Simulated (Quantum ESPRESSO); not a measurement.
**Mn3ZnN: parallel and opposed starts**

Wanted: the moments of Mn3ZnN and the energy of each order that was tried.

Program: Quantum ESPRESSO 7.5. Level of theory: PBEsol; plane waves with GBRV 1.5 PBEsol potentials, no spin-orbit coupling. Results are calculated unless marked as measured.

**1. The structure**

Symmetry: Pm-3m, No. 221, cubic system. The conventional cell has a = 3.902 Å, b = 3.902 Å, c = 3.902 Å, α = 90.00°, β = 90.00°, γ = 90.00°. Mn has 2 N at 1.95 Å nearest. Zn has 12 Mn at 2.76 Å nearest. N has 6 Mn at 1.95 Å nearest. Farther neighbours and most contacts between anions are not listed.

The cell comes from the Crystallography Open Database.

**2. Start 1: ferro +++**

The signs are those of the starting moments on the seeded atoms, the atoms that are given a moment.

Input file pw.in:

```
&CONTROL
  calculation = 'scf'
  prefix = 'pwscf'
  outdir = './tmp'
  pseudo_dir = './pseudo'
  disk_io = 'nowf'
/
&SYSTEM
  ibrav = 0
  celldm(1) = 8
  nat = 5
  ntyp = 3
  ecutwfc = 40
  ecutrho = 280
  nbnd = 51
  occupations = 'smearing'
  smearing = 'fd'
  degauss = 0.00367493
  nspin = 2
  starting_magnetization(1) = 0.2333
  starting_magnetization(2) = 0
  starting_magnetization(3) = 0
/
&ELECTRONS
  conv_thr = 1d-08
  electron_maxstep = 150
  mixing_beta = 0.3
/
ATOMIC_SPECIES
Mn     54.9380 mn_pbesol_v1.5.uspp.F.UPF
Zn     65.3800 zn_pbesol_v1.uspp.F.UPF
N      14.0070 n_pbesol_v1.2.uspp.F.UPF
CELL_PARAMETERS alat
   0.9217139172862    0.0000000000000    0.0000000000000
   0.0000000000000    0.9217139172862    0.0000000000000
   0.0000000000000    0.0000000000000    0.9217139172862
ATOMIC_POSITIONS crystal
Mn      0.0000000000    0.5000000000    0.5000000000
Mn      0.5000000000    0.0000000000    0.5000000000
Mn      0.5000000000    0.5000000000    0.0000000000
Zn      0.0000000000    0.0000000000    0.0000000000
N       0.5000000000    0.5000000000    0.5000000000
K_POINTS automatic
10 10 10 0 0 0
```

On the command line:

```console
$ OMP_NUM_THREADS=1 mpirun -n 4 pw.x -nk 4 -in pw.in > pw.out
```

Log:

```text
Program PWSCF v.7.5 starts

     Message from routine setup:
     using ibrav=0 with symmetry is DISCOURAGED, use correct ibrav instead

     K-points division:     npool     =       4
     Subspace diagonalization in iterative solution of the eigenvalue problem:

     G-vector sticks info
     --------------------
     sticks:   dense  smooth     PW     G-vecs:    dense   smooth      PW
     Sum        1201     681    221                31559    13613    2373

     Using Slab Decomposition

     bravais-lattice index     =            0
     lattice parameter (alat)  =       8.0000  a.u.
     unit-cell volume          =     400.9206 (a.u.)^3
     number of atoms/cell      =            5
     number of atomic types    =            3
     number of electrons       =        70.00
     number of Kohn-Sham states=           51
     kinetic-energy cutoff     =      40.0000  Ry
     charge density cutoff     =     280.0000  Ry
     scf convergence threshold =      1.0E-08
     mixing beta               =       0.3000
     number of iterations used =            8  plain     mixing
     Exchange-correlation= SLA  PW   PSX  PSC
                           (   1   4  10   8   0   0   0)

     celldm(1)=   8.000000  celldm(2)=   0.000000  celldm(3)=   0.000000
     celldm(4)=   0.000000  celldm(5)=   0.000000  celldm(6)=   0.000000

     crystal axes: (cart. coord. in units of alat)
               a(1) = (   0.921714   0.000000   0.000000 )
               a(2) = (   0.000000   0.921714   0.000000 )
               a(3) = (   0.000000   0.000000   0.921714 )

     reciprocal axes: (cart. coord. in units 2 pi/alat)
               b(1) = (  1.084935  0.000000  0.000000 )
               b(2) = (  0.000000  1.084935  0.000000 )
               b(3) = (  0.000000  0.000000  1.084935 )

     PseudoPot. # 1 for Mn read from file:
     mn_pbesol_v1.5.uspp.F.UPF
     Pseudo is Ultrasoft + core correction, Zval = 15.0
     Generated by new atomic code, or converted to UPF format
     Using radial grid of  859 points,  6 beta functions with:
                l(1) =   0
                l(2) =   0
                l(3) =   1
                l(4) =   1
                l(5) =   2
                l(6) =   2
     Q(r) pseudized with  8 coefficients,  rinner =    0.950   0.950   0.950
                                                       0.950   0.950

     PseudoPot. # 2 for Zn read from file:
     zn_pbesol_v1.uspp.F.UPF
     Pseudo is Ultrasoft, Zval = 20.0
     Generated by new atomic code, or converted to UPF format
     Using radial grid of  943 points,  6 beta functions with:
                l(1) =   0
                l(2) =   0
                l(3) =   1
                l(4) =   1
                l(5) =   2
                l(6) =   2
     Q(r) pseudized with  8 coefficients,  rinner =    1.100   1.100   1.100
                                                       1.100   1.100

     PseudoPot. # 3 for N  read from file:
     n_pbesol_v1.2.uspp.F.UPF
     Pseudo is Ultrasoft + core correction, Zval =  5.0
     Generated by new atomic code, or converted to UPF format
     Using radial grid of  729 points,  4 beta functions with:
                l(1) =   0
                l(2) =   0
                l(3) =   1
                l(4) =   1
     Q(r) pseudized with  8 coefficients,  rinner =    0.900   0.900   0.900

     atomic species   valence    mass     pseudopotential
     Mn               15.00    54.93800     Mn( 1.00)
     Zn               20.00    65.38000     Zn( 1.00)
     N                 5.00    14.00700     N ( 1.00)

     Starting magnetic structure
     atomic species   magnetization
     Mn              0.233
     Zn              0.000
     N               0.000

     48 Sym. Ops., with inversion, found

   Cartesian axes

     site n.     atom                  positions (alat units)
         1        Mn     tau(   1) = (   0.0000000   0.4608570   0.4608570  )
         2        Mn     tau(   2) = (   0.4608570   0.0000000   0.4608570  )
         3        Mn     tau(   3) = (   0.4608570   0.4608570   0.0000000  )
         4        Zn     tau(   4) = (   0.0000000   0.0000000   0.0000000  )
         5        N      tau(   5) = (   0.4608570   0.4608570   0.4608570  )

     number of k points=    56  Fermi-Dirac smearing, width (Ry)=  0.0037
                       cart. coord. in units 2pi/alat
        k(    1) = (   0.0000000   0.0000000   0.0000000), wk =   0.0010000
        k(    2) = (   0.0000000   0.0000000   0.1084935), wk =   0.0060000
        k(    3) = (   0.0000000   0.0000000   0.2169871), wk =   0.0060000
        k(    4) = (   0.0000000   0.0000000   0.3254806), wk =   0.0060000
        k(    5) = (   0.0000000   0.0000000   0.4339741), wk =   0.0060000
        [... 51 further k-points ...]

     Dense  grid:    31559 G-vectors     FFT dimensions: (  40,  40,  40)

     Smooth grid:    13613 G-vectors     FFT dimensions: (  30,  30,  30)

     Check: negative core charge=   -0.000057
     Generating pointlists ...
     new r_m :   0.1901 (alat units)  1.5208 (a.u.) for type    1
     new r_m :   0.2688 (alat units)  2.1508 (a.u.) for type    2
     new r_m :   0.1901 (alat units)  1.5208 (a.u.) for type    3

     Initial potential from superposition of free atoms

     starting charge      68.4996, renormalised to      70.0000
     Starting wfcs are   56 randomized atomic wfcs

     Self-consistent Calculation

     iteration #  1     ecut=    40.00 Ry     beta= 0.30
     Davidson diagonalization with overlap
     ethr =  1.00E-02,  avg # of iterations =  3.1

     total energy              =   -1106.76919357 Ry
     estimated scf accuracy    <      19.27730276 Ry

     total magnetization       =     7.82 Bohr mag/cell
     absolute magnetization    =     8.03 Bohr mag/cell

     iteration #  2     ecut=    40.00 Ry     beta= 0.30
     Davidson diagonalization with overlap
     ethr =  1.00E-02,  avg # of iterations =  2.2

     total energy              =   -1114.24915284 Ry
     estimated scf accuracy    <       9.70840938 Ry

     total magnetization       =     6.59 Bohr mag/cell
     absolute magnetization    =     7.05 Bohr mag/cell

     iteration #  3     ecut=    40.00 Ry     beta= 0.30
     Davidson diagonalization with overlap
     ethr =  1.00E-02,  avg # of iterations =  1.8

     total energy              =   -1114.68008069 Ry
     estimated scf accuracy    <       1.50909546 Ry

     total magnetization       =     8.26 Bohr mag/cell
     absolute magnetization    =     8.81 Bohr mag/cell

     [... further iterations left out ...]

     iteration # 14     ecut=    40.00 Ry     beta= 0.30
     Davidson diagonalization with overlap
     ethr =  6.31E-08,  avg # of iterations =  2.2

     total energy              =   -1114.64006570 Ry
     estimated scf accuracy    <       0.00000954 Ry

     total magnetization       =     7.31 Bohr mag/cell
     absolute magnetization    =     7.96 Bohr mag/cell

     iteration # 15     ecut=    40.00 Ry     beta= 0.30
     Davidson diagonalization with overlap
     ethr =  1.36E-08,  avg # of iterations =  2.0

     total energy              =   -1114.64006791 Ry
     estimated scf accuracy    <       0.00000009 Ry

     total magnetization       =     7.31 Bohr mag/cell
     absolute magnetization    =     7.95 Bohr mag/cell

     iteration # 16     ecut=    40.00 Ry     beta= 0.30
     Davidson diagonalization with overlap
     ethr =  1.27E-10,  avg # of iterations =  2.1

     total energy              =   -1114.64006814 Ry
     estimated scf accuracy    <       0.00000002 Ry

     total magnetization       =     7.31 Bohr mag/cell
     absolute magnetization    =     7.96 Bohr mag/cell

     iteration # 17     ecut=    40.00 Ry     beta= 0.30
     Davidson diagonalization with overlap
     ethr =  2.32E-11,  avg # of iterations =  2.7

     Magnetic moment per site  (integrated on atomic sphere of radius R)
     atom   1 (R=0.190)  charge= 12.0142  magn=  2.1936
     atom   2 (R=0.190)  charge= 12.0142  magn=  2.1936
     atom   3 (R=0.190)  charge= 12.0142  magn=  2.1936
     atom   4 (R=0.269)  charge= 18.9349  magn= -0.0916
     atom   5 (R=0.190)  charge=  4.2779  magn= -0.1066

     End of self-consistent calculation

     Number of k-points >= 100: set verbosity='high' to print the bands.

     the Fermi energy is    15.5170 ev

!    total energy              =   -1114.64006835 Ry
     estimated scf accuracy    <          4.8E-09 Ry
     smearing contrib. (-TS)   =      -0.00372523 Ry
     internal energy E=F+TS    =   -1114.63634311 Ry

     The total energy is F=E-TS. E is the sum of the following terms:
     one-electron contribution =    -645.86526706 Ry
     hartree contribution      =     357.01378750 Ry
     xc contribution           =    -126.06574704 Ry
     ewald contribution        =    -699.71911651 Ry

     total magnetization       =     7.32 Bohr mag/cell
     absolute magnetization    =     7.96 Bohr mag/cell

     convergence has been achieved in  17 iterations

=------------------------------------------------------------------------------=
   JOB DONE.
=------------------------------------------------------------------------------=
```

The job ended after 54 s (4 MPI ranks of Intel Xeon at 2.70GHz, shared host; peak memory 0.54 GiB).

Spin moment in the atom's sphere by atom:

| atom | spin moment in the atom's sphere (μB) |
| --- | --- |
| Mn1 | 2.19 |
| Mn2 | 2.19 |
| Mn3 | 2.19 |
| Zn4 | -0.09 |
| N5 | -0.11 |

Numbers from this step:

| Quantity | Value |
| --- | --- |
| smearing term TS | 0.05068 eV |
| magnetization | 7.317 μB |
| absolute magnetization | 7.962 μB |
| final state | ferromagnetic |

(Continued in part 2 of 2.)

[Logs and program files are shortened in this print: banners, set-up blocks, solver, clock and traceback lines can be left out without a mark of their own.]

[Logs are printed without paths, hosts, clocks, repeated set-up lines and the standing remarks that a program may print on its own settings, such as how far it seeks lower states.]

[Hosts, paths, dates, database ids (printed as entryN), source tags and the programs' standing remarks are cut or masked in the printed files.]

[Where a cell is said to come from a database of computed structures, the database is the Materials Project.]
